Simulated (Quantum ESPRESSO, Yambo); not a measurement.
# AlN (honeycomb monolayer): G0W0 with Yambo, start to end, part 2 of 2

Aim: the G0W0 gap of AlN (honeycomb monolayer) on PBE, step by step.

Quantum ESPRESSO 7.5 and Yambo 5.3.0; PBE and many-body steps on it, plane waves. Known limits of the many-body steps: not at the basis limit.

So far. Step 2 (Ground state): The gap is indirect, with the least direct gap 0.71 eV higher. Step 3 (Empty states on the mesh, 9×9×1 mesh, 59 bands): On this mesh the gap is 2.906 eV.

## (5) Screening and self-energy, 9×9×1 mesh, 59 bands, screening to 108.8 eV

G0W0 replaces the xc potential by the self-energy, built once from these orbitals. Only a window of levels is corrected, while the sums run over the empty bands that the input names.

This step: G0W0 on PBE, plane waves, norm-conserving pseudopotentials.

File gw1.in:

```
HF_and_locXC
gw0
dyson
ppa
em1d
rim_cut
rim_w
RandQpts= 3000000
RandGvec= 100 RL
CUTGeo= "slab z"
RandGvecW= 9 RL
EXXRLvcs= 72 Ry
VXCRLvcs= 288 Ry
Chimod= "HARTREE"
% BndsRnXp
 1 | 59 |
%
NGsBlkXp= 8 Ry
% LongDrXp
 1 | 1 | 0 |
%
% GbndRnge
 1 | 59 |
%
DysSolver= "n"
ExtendOut
PPAPntXp= 27.21138 eV
% QPkrange
 12 | 12 | 3 | 6 |
 1 | 1 | 3 | 6 |
%
```

Launch:

```
> OMP_NUM_THREADS=2 mpirun -n 4 yambo -F gw1.in -J gw1 -C gw1 > gw1.log
```

Log:

```text
 Yambo, version 5.3.0

 [02] CORE Variables Setup
 =========================

  [... cell, symmetries and grids as in the set-up ...]

  [02.05] Energies & Occupations
  ==============================

  [X] === General ===
  [X] Electronic Temperature                        :  0.000000  0.000000 [eV K]
  [X] Bosonic    Temperature                        :  0.000000  0.000000 [eV K]
  [X] Finite Temperature mode                       : no
  [X] El. density                                   :  0.67464E+23 [cm-3]
  [X] Fermi Level                                   : -3.132366 [eV]

  [X] === Gaps and Widths ===
  [X] Conduction Band Min                           :  2.906088 [eV]
  [X] Valence Band Max                              :  0.000000 [eV]
  [X] Filled Bands                                  :   4
  [X] Empty Bands                                   :    5   59
  [X] Direct Gap                                    :  3.616051 [eV]
  [X] Direct Gap localized at k                     :  1
  [X] Indirect Gap                                  :  2.906088 [eV]
  [X] Indirect Gap between kpts                     :  12   1
  [X] Last valence band width                       :  1.189188 [eV]
  [X] 1st conduction band width                     :  3.103936 [eV]

 [03] Transferred momenta grid and indexing
 ==========================================

 IBZ Q-points                                      :  12
 BZ  Q-points                                      :   81

 K/Q-points units:
 rlu = crystal or reduced units; cc = cartesian coordinates; iku = interal k-units

 Q [ 1]         [rlu]:  0.000000  0.000000  0.000000
 Q [ 2]         [rlu]:  0.19183E-18  0.11111       0.0000
 Q [ 3]         [rlu]:  0.38366E-18  0.22222       0.0000
 Q [ 4]         [rlu]:  0.57549E-18  0.33333       0.0000
 Q [ 5]         [rlu]:  0.76732E-18  0.44444       0.0000
 Q [ 6]         [rlu]:  0.111111  0.111111  0.000000
 Q [ 7]         [rlu]:  0.111111  0.222222  0.000000
 Q [ 8]         [rlu]:  0.111111  0.333333  0.000000
 Q [ 9]         [rlu]:  0.111111  0.444444  0.000000
 Q [10]         [rlu]:  0.222222  0.222222  0.000000
 Q [11]         [rlu]:  0.222222  0.333333  0.000000
 Q [12]         [rlu]:  0.333333  0.333333  0.000000

 [04] Coloumb potential Random Integration (RIM)
 ===============================================

 Performing RIM of v_slab

  [04.01] RIM initialization
  ==========================

  * Diagonal components only detected *

  8 x (sBL volume)        :  0.030615 [a.u.]
  sBZ random points       :  3000000
  Points outside the sBZ  :  24000829
  RL volume               :  0.309975 [a.u.]
  Integrated volume       :  0.309965 [a.u.]

  [04.02] RIM integrals
  =====================

  Gamma point sphere radius             :  0.032028 [a.u.]
  Points outside the sphere             :  2398884
  [Int_sBZ(q=0) 1/q^2]*(Vol_sBZ)^(-1/3) =:  7.268444
                                 should be <:  7.795600

  Summary of Coulomb integrals for non-metallic bands |Q|[au] RIM/Bare

  Q [1] 0.100000E-4 0.932378 * Q [2] 0.136405 0.909014
  Q [6] 0.236260 0.992230 * Q [3] 0.272809 1.002092
  Q [7] 0.360893 1.010118 * Q [4] 0.409214 1.010429
  Q [10] 0.472520 1.009484 * Q [8] 0.491814 1.009095
  Q [5] 0.545619 1.007949 * Q [11] 0.594574 1.006949
  Q [9] 0.625085 1.006393 * Q [12] 0.708779 1.005086
  Non-periodic chartesian directions : none
  Optical renormalization            :  26.45617 [au]
  Polarizability dimension           : length

 [05] Coloumb potential CutOffslab
 =================================

 Cut directionsZ
 Slab Cutoff:Z
 Symmetry test passed : yes

 [06] Dipoles
 ============

  [06.01] Setup: observables and procedures
  =========================================

 [07] Dynamic Dielectric Matrix (PPA)
 ====================================

 [WR./gw1//ndb.pp]---------------------------------------------------------------
  Brillouin Zone Q/K grids (IBZ/BZ)                :   12   81   12   81
  RL vectors                                       :  10391 [WF]
  Coulomb cutoff potential                         : slab z
  Electronic Temperature                           :  0.000000 [K]
  Bosonic    Temperature                           :  0.000000 [K]
  PPA    diel. fun.  energies                      : Perdew, Burke & Ernzerhof(X)+Perdew, Burke & Ernzerhof(C)
  wavefunctions                                    : Perdew, Burke & Ernzerhof(X)+Perdew, Burke & Ernzerhof(C)
  Global Gauge                                     : length
  X matrix size                                    :   317
  X band range                                     :    1   59
  X e/h energy range                               : -1.000000 -1.000000 [eV]
  X Time ordering                                  : R
  X Hxc Kernel                                     : HARTREE
  X Drude frequency                                :  0.000000  0.000000
  X poles                                          :  100.0000 [o/o]
  RL vectors in the sum                            :  10391
  [r,Vnl] included                                 : yes
  Field direction                                  :  0.707107E-5  0.707107E-5   0.00000
  BZ energy Double Grid                            : no
  BZ energy DbGd points                            : 0
  BZ Q point size factor                           : -1.000000
  X Optical Averaged directions                    : none

 [08] Local Exchange-Correlation + Non-Local Fock
 ================================================

 [VXC] Plane waves :   65915
 [EXS] Plane waves :   8177

 QP @ state[ 1 ] K range:  1  1
 QP @ state[ 1 ] b range:   3   6
 QP @ state[ 2 ] K range:  12  12
 QP @ state[ 2 ] b range:   3   6

 [xc] Functional : Perdew, Burke & Ernzerhof(X)+Perdew, Burke & Ernzerhof(C)
 [xc] LIBXC used to calculate xc functional
  PP Number of Atomic Species                      :  2
  NLCC RL compoments                               :   65915
  PP Number of Atomic Species                      :  2
  NLCC RL compoments                               :   65915

 [xc] E_xc :  -3.385771 [Ha]
      E_xc :  -6.771542 [Ry]

  Local XC kind (lXC) : Perdew, Burke & Ernzerhof(X)+Perdew, Burke & Ernzerhof(C)
  Non-Local XC kind (nlXC) : Hartree-Fock

  Corrections @ K [1] :  [eV]
 <3|nlXC|3> = -21.16185 -0.90131E-17 <3|lXC|3> = -16.86431  0.000000
 <4|nlXC|4> = -21.16185 -0.32544E-17 <4|lXC|4> = -16.86432  0.000000
 <5|nlXC|5> = -3.617439 -0.17810E-17 <5|lXC|5> = -6.791515  0.18882E-15
 <6|nlXC|6> = -2.004461  0.13023E-18 <6|lXC|6> = -4.026255  0.000000

  Corrections @ K [12] :  [eV]
 <3|nlXC|3> = -19.21625 -0.62459E-17 <3|lXC|3> = -13.87664  0.94408E-16
 <4|nlXC|4> = -19.02921  0.10811E-16 <4|lXC|4> = -15.13150 -0.37763E-15
 <5|nlXC|5> = -2.617857 -0.19497E-18 <5|lXC|5> = -6.808156 -0.94408E-16
 <6|nlXC|6> = -4.391592 -0.15374E-18 <6|lXC|6> = -9.321172  0.000000

  [08.01] Hartree-Fock occupations report
  =======================================

  [Hartree-Fock] === General ===
  [Hartree-Fock] Electronic Temperature             :  0.000000  0.000000 [eV K]
  [Hartree-Fock] Bosonic    Temperature             :  0.000000  0.000000 [eV K]
  [Hartree-Fock] Finite Temperature mode            : no
  [Hartree-Fock] El. density                        :  0.67464E+23 [cm-3]
  [Hartree-Fock] Fermi Level                        : -3.132366 [eV]

  [Hartree-Fock] === Gaps and Widths ===
  [Hartree-Fock] Conduction Band Min                :  3.340828 [eV]
  [Hartree-Fock] Valence Band Max                   : -0.160079 [eV]
  [Hartree-Fock] Filled Bands                       :   4
  [Hartree-Fock] Empty Bands                        :    5   59
  [Hartree-Fock] Direct Gap                         :  4.148307 [eV]
  [Hartree-Fock] Direct Gap localized at k          :  2
  [Hartree-Fock] Indirect Gap                       :  3.500908 [eV]
  [Hartree-Fock] Indirect Gap between kpts          :  11   2
  [Hartree-Fock] Last valence band width            :  4.847422 [eV]
  [Hartree-Fock] 1st conduction band width          :  6.859494 [eV]

 [09] Dyson equation: Newton solver
 ==================================

  [09.01] RIM-W interpolation
  ===========================

  [WARNING] RIM-W works only for 2D semiconductors with slab cutoff
  Found compatible q grid: 2D
  q_min[ 1 ]:  0.11111      0.32017E-11   0.0000     [rlu]
   0.111111  0.055556  0.000000 [iku]
  q_min[ 2 ]:  0.19183E-18  0.11111       0.0000     [rlu]
   0.19183E-18  0.11111       0.0000     [iku]
  G-vectors :   9
  G-vectors loaded:   61
  Number of interpolated frequencies:  2

  Evaluating coefficients q = 0
  Evaluating coefficients q = 0

  [09.02] RIM-W integrals
  =======================

  8 x (sBL volume)        :  0.030615 [a.u.]
  sBZ random points       :  3000000
  Points outside the sBZ  :  24000829
  RL volume               :  0.309975 [a.u.]
  Integrated volume       :  0.309965 [a.u.]

  [09.03] RIM integrals
  =====================

  Comparison between head Wc = W - v averages: < Wc > [au] RIM-W/RIM

   < -Wc [Q = 1] > 0.974320E-2 0.561969E-5 * < -Wc [Q = 2] > 0.002896 0.002809
   < -Wc [Q = 3] > 0.650295E-3 0.641194E-3 * < -Wc [Q = 4] > 0.233262E-3 0.230870E-3
   < -Wc [Q = 5] > 0.106778E-3 0.105981E-3 * < -Wc [Q = 6] > 0.914675E-3 0.900691E-3
   < -Wc [Q = 7] > 0.325462E-3 0.322105E-3 * < -Wc [Q = 8] > 0.143571E-3 0.142536E-3
   < -Wc [Q = 9] > 0.735561E-4 0.731576E-4 * < -Wc [Q = 10] > 0.161485E-3 0.160432E-3
   < -Wc [Q = 11] > 0.864270E-4 0.860539E-4 * < -Wc [Q = 12] > 0.530296E-4 0.528984E-4

  Comparison between head Wc = W - v averages: < Wc > [au] RIM-W/RIM

   < -Wc [G = 1,G`=0] > 0.974320E-2 0.561969E-5 * < -Wc [G = 2,G`=0] >-0.854503E-3  0.00000
   < -Wc [G = 3,G`=0] >-0.854503E-3  0.00000 * < -Wc [G = 4,G`=0] > 0.488883E-4  0.00000
   < -Wc [G = 5,G`=0] > 0.488883E-4  0.00000 * < -Wc [G = 6,G`=0] >-0.259063E-4  0.00000
   < -Wc [G = 7,G`=0] >-0.259063E-4  0.00000 * < -Wc [G = 8,G`=0] > 0.307022E-6  0.00000
   < -Wc [G = 9,G`=0] > 0.307022E-6  0.00000

 [10] G0W0 (W PPA)
 =================

 [  GW  ] Bands range     :    1   59
 [GW/PPA] G damping       :  0.100000 [eV]

 QP @ state[ 1 ] K range:  1  1
 QP @ state[ 1 ] b range:   3   6
 QP @ state[ 2 ] K range:  12  12
 QP @ state[ 2 ] b range:   3   6

  Sc/G bands                                       :    1   59
  Sc/G damping                                     :  0.100000 ev
  Sc bands terminator                              : no
  Sx RL components                                 :   8177

  QP @ state[ 1 ] K range                          :  1  1
  QP @ state[ 1 ] b range                          :   3   6
  QP @ state[ 2 ] K range                          :  12  12
  QP @ state[ 2 ] b range                          :   3   6
  GF energies kind                                 : Perdew, Burke & Ernzerhof(X)+Perdew, Burke & Ernzerhof(C)
  GF WF`s kind                                     : Perdew, Burke & Ernzerhof(X)+Perdew, Burke & Ernzerhof(C)
  Xs energies kind                                 : Perdew, Burke & Ernzerhof(X)+Perdew, Burke & Ernzerhof(C)
  Xs WF`s kind                                     : Perdew, Burke & Ernzerhof(X)+Perdew, Burke & Ernzerhof(C)

 [14] Game Over & Game summary
```

This step gave:

```
G0W0 gap on the points computed              : 5.040 eV
starting gap on the mesh                     : 2.906 eV
k of the valence top                         : 0.3333, 0.3333, 0
k of the conduction bottom                   : 0, 0, 0
least direct G0W0 gap on the computed points : 5.640 eV
Z at the valence top                         : 0.7908
Z at the conduction bottom                   : 0.8663
```

The gap on the mesh goes from 2.91 eV to 5.04 eV, a correction of +2.13 eV.

Limits: finite bands, cutoff and mesh. v1 is the top filled band, c1 the lowest empty one. Levels before and after the correction, in eV, zero at the valence-band top of each column:

```
           conduction bottom  valence top
Kohn-Sham               2.91         0.00
     G0W0               5.04         0.00
```

```
                        level  energy (eV)
Kohn-Sham             Γ v2-v1       -0.710
Kohn-Sham                Γ c1        2.906
Kohn-Sham                Γ c2        4.981
Kohn-Sham  (0.333 0.333 0) v2       -3.607
Kohn-Sham  (0.333 0.333 0) v1        0.000
Kohn-Sham  (0.333 0.333 0) c1        6.010
Kohn-Sham  (0.333 0.333 0) c2        8.076
     G0W0             Γ v2-v1       -0.600
     G0W0                Γ c1        5.040
     G0W0                Γ c2        6.864
     G0W0  (0.333 0.333 0) v2       -4.125
     G0W0  (0.333 0.333 0) v1        0.000
     G0W0  (0.333 0.333 0) c1        8.246
     G0W0  (0.333 0.333 0) c2       10.816
```

## (6) Where the time went

Times are wall times on the hardware named with each run, good to a factor of about two.

```
                     step     time  memory (GiB)
             ground state    6.5 s          0.66
 empty states on the mesh    4.3 s          0.58
```

## (7) Summary of results

```yaml
pbe_gap: 2.91 eV, indirect
g0w0_gap_on_the_mesh: 5.04 eV
gw_settings: 9×9×1 mesh, 59 bands, screening to 108.8 eV, Godby-Needs plasmon pole
known_limits: not at the basis limit
```

G0W0 moves the gap on the mesh from 2.91 eV to 5.04 eV (+2.13 eV), with Z of 0.79 and 0.87 at the edges. Only 2 of the mesh's irreducible points were corrected, so a valley elsewhere could overtake. The dearest step here is «screening and self-energy». Bands and cutoff are finite, so the gap is not at the basis limit. The miss can reach some tenths of an eV and take either sign; the mesh is an error of its own. In the G0W0 run levels were corrected at 2 k points alone, so a gap called «on the mesh» is the least over those, and an edge elsewhere would be missed.

[Paths, hosts, dates, memory and timing lines, banners, echoed tables and standing remarks are left out of the program output.]

[Logs are printed without paths, hosts, clocks, repeated set-up lines and the standing remarks that a program may print on its own settings, such as how far it seeks lower states.]

[Runs of the session that timed out or met a known fault of the program may be left out.]

[Hosts, paths, dates, database ids (printed as entryN), source tags and the programs' standing remarks are cut or masked in the printed files.]
